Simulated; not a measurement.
## TeWSe (2H monolayer (Janus)): the G0W0 gap against the k mesh

How dense a mesh does GW need for TeWSe (2H monolayer (Janus)), and how does the time grow?

Program: an electronic-structure code. Level of theory: G0W0 on PBEsol, plane waves, PAW; PAW set soft_1. Results are calculated unless marked as measured.

This is a report of a sequence of runs, with most program output left out.

## (1) Starting point

The cell holds 3 atoms: 1 W, 1 Se and 1 Te. Cell: a = 3.381 Å, b = 3.381 Å, c = 30.200 Å, α = 90.0°, β = 90.0°, γ = 120.0°. Vacuum lies along c.

The structure was relaxed with PBEsol. The runs that relaxed it are not among those shown. Spin-orbit coupling is left out unless a step names it. The Coulomb interaction is cut off across the vacuum.

## (2) The 3×3×1 mesh

Now the one-shot GW correction: screening in the RPA, then the self-energy of the levels asked for. This step takes PAW set soft_1 files.

input.yaml

```yaml
crystal:
  lattice:
    - [3.3814410947, 0.0, 0.0]
    - [-1.6907205473, 2.9284138894, 0.0]
    - [0.0, 0.0, 30.2]
  atoms:
    - { symbol: W, position: [0.3333333333, 0.6666666667, 0.5041438532] }
    - { symbol: Se, position: [0.6666666667, 0.3333333333, 0.5577226774] }
    - { symbol: Te, position: [0.6666666667, 0.3333333333, 0.4422773226] }
  periodic: [true, true, false]
kpoints:
  mp_grid: { grid: [3, 3, 1] }
hamiltonian:
  xc: pbesol
  pseudopotentials: { kind: paw, paw: { folder: soft_1 }, xc_functional: pbe }
scf:
  occupations: { method: fixed }
gw:
  n_empty_bands: 269
  ecut_chi: 54.0
  qp_bands: [v2, c2]
  qp_kpoints: band_edges
  screening: { model: contour_deformation }
```

Launch:

```bash
dft run input.yaml --threads 4 --pin off --max-ram 17510MiB --backend cpu --events-out ev --progress --plain --runs-dir out
```

Wall time 28 s (4 threads of Arm Neoverse V1, shared host); peak memory 1.7 GiB.

Numbers from this step:

```
bands summed                                 : 292
plane waves in the screening matrix          : 241
q-points in the mesh                         : 9
G0W0 gap on the mesh                         : 2.002 eV
k of the valence top                         : 0.3333, 0.3333, 0
k of the conduction bottom                   : 0.3333, 0.3333, 0
starting gap on the mesh                     : 1.479 eV
Z at the valence top                         : 0.7010
Z at the conduction bottom                   : 0.6924
least direct G0W0 gap on the computed points : 2.002 eV
```

The gap on the mesh goes from 1.48 eV to 2.00 eV, a correction of +0.52 eV. Between the two edge states, bare exchange in place of the xc potential would open the gap by 5.76 eV, and correlation takes back 5.23 eV.

## (3) The 6×6×1 mesh

A second mesh at equal bands and cutoff isolates the sampling error.

input.yaml: that of step 2 with these lines changed.

```diff
@@ -11,3 +11,3 @@
 kpoints:
-  mp_grid: { grid: [3, 3, 1] }
+  mp_grid: { grid: [6, 6, 1] }
 hamiltonian:
```

The job ended after 1.9 min (4 threads; peak memory 2.4 GiB; 7.3 min of CPU time).

This step gave:

| Quantity | Value |
| --- | --- |
| bands summed | 292 |
| plane waves in the screening matrix | 241 |
| q-points in the mesh | 36 |
| G0W0 gap on the mesh | 2.075 eV |
| k of the valence top | 0.3333, 0.3333, 0 |
| k of the conduction bottom | 0.1667, 0.1667, 0 |
| starting gap on the mesh | 1.497 eV |
| Z at the valence top | 0.7262 |
| Z at the conduction bottom | 0.7362 |
| least direct G0W0 gap on the computed points | 2.168 eV |

Against the run with 3×3×1 mesh, 269 empty bands, screening to 54 eV, PAW set soft_1 files, the gap moves by +0.07 eV. A band edge is found at another k point on this mesh.

## (4) The 9×9×1 mesh

input.yaml: that of step 3 with these lines changed.

```diff
@@ -11,3 +11,3 @@
 kpoints:
-  mp_grid: { grid: [6, 6, 1] }
+  mp_grid: { grid: [9, 9, 1] }
 hamiltonian:
```

Wall time 6.3 min (4 threads); peak memory 2.3 GiB.

This step gave:

```yaml
bands_summed: 292
plane_waves_in_the_screening_matrix: 241
g0w0_gap_on_the_mesh: 2.159 eV
k_of_the_valence_top: 0.3333, 0.3333, 0
k_of_the_conduction_bottom: 0.1111, 0.2222, 0
starting_gap_on_the_mesh: 1.498 eV
least_direct_g0w0_gap_on_the_computed_points: 2.181 eV
```

Against the run with 6×6×1 mesh, 269 empty bands, screening to 54 eV, PAW set soft_1 files, the gap moves by +0.08 eV. A band edge is found at another k point on this mesh.

## (5) The meshes together

Times are wall times on 4 threads of Arm Neoverse V1, shared host, good to a factor of about two.

```tsv
mesh	points	irreducible	start (eV)	G0W0 (eV)	shift (eV)	mean of 1 + 4πα/V (set by the cell height)	time
3×3×1	9	3	1.479	2.002	+0.523	4.01	28 s
6×6×1	36	7	1.497	2.075	+0.578	3.52	1.9 min
9×9×1	81	12	1.498	2.159	+0.661	3.41	6.3 min
```

## (6) What came out

```json
{
  "3×3×1": "2.002 eV (shift +0.523)",
  "6×6×1": "2.075 eV (shift +0.578)",
  "9×9×1": "2.159 eV (shift +0.661)",
  "settings": "PBEsol start, 269 empty bands, 54 eV"
}
```

**Reading.** The shift is +0.52 eV on 3×3×1 and +0.66 eV on 9×9×1. On 9×9×1 the edges lie at (0.333, 0.333, 0.000) and (0.111, 0.222, 0.000), on 6×6×1 at (0.333, 0.333, 0.000) and (0.167, 0.167, 0.000), so these two shifts belong to different pairs of states. The mean of 1 + 4πα/V (set by the cell height) ranges from 3.41 to 4.01 and ends at 3.41; the coarsest mesh overstates it. On 9×9×1 the states that bound the G0W0 gap lie 1.577 eV apart in the start, so part of the shift is a change of edge. From 9 to 81 points the time grows 14-fold. Bands and cutoff are modest here, so the values stand off the basis limit. The mesh in the plane is coarse for a sheet; gap and any exciton binding can still move on denser ones. The many-body steps are scalar-relativistic: spin-orbit coupling is not in them.

[Paths, hosts, dates, memory and timing lines, banners, echoed tables and standing remarks are left out of the program output.]

[Logs are printed without paths, hosts, clocks, repeated set-up lines and the standing remarks that a program may print on its own settings, such as how far it seeks lower states.]

[Runs of the session that timed out or met a known fault of the program may be left out.]

[Cells called generated may have been cut or substituted from an entry of the Crystallography Open Database or the Materials Project.]

[Hosts, paths, dates, database ids (printed as entryN), source tags and the programs' standing remarks are cut or masked in the printed files.]
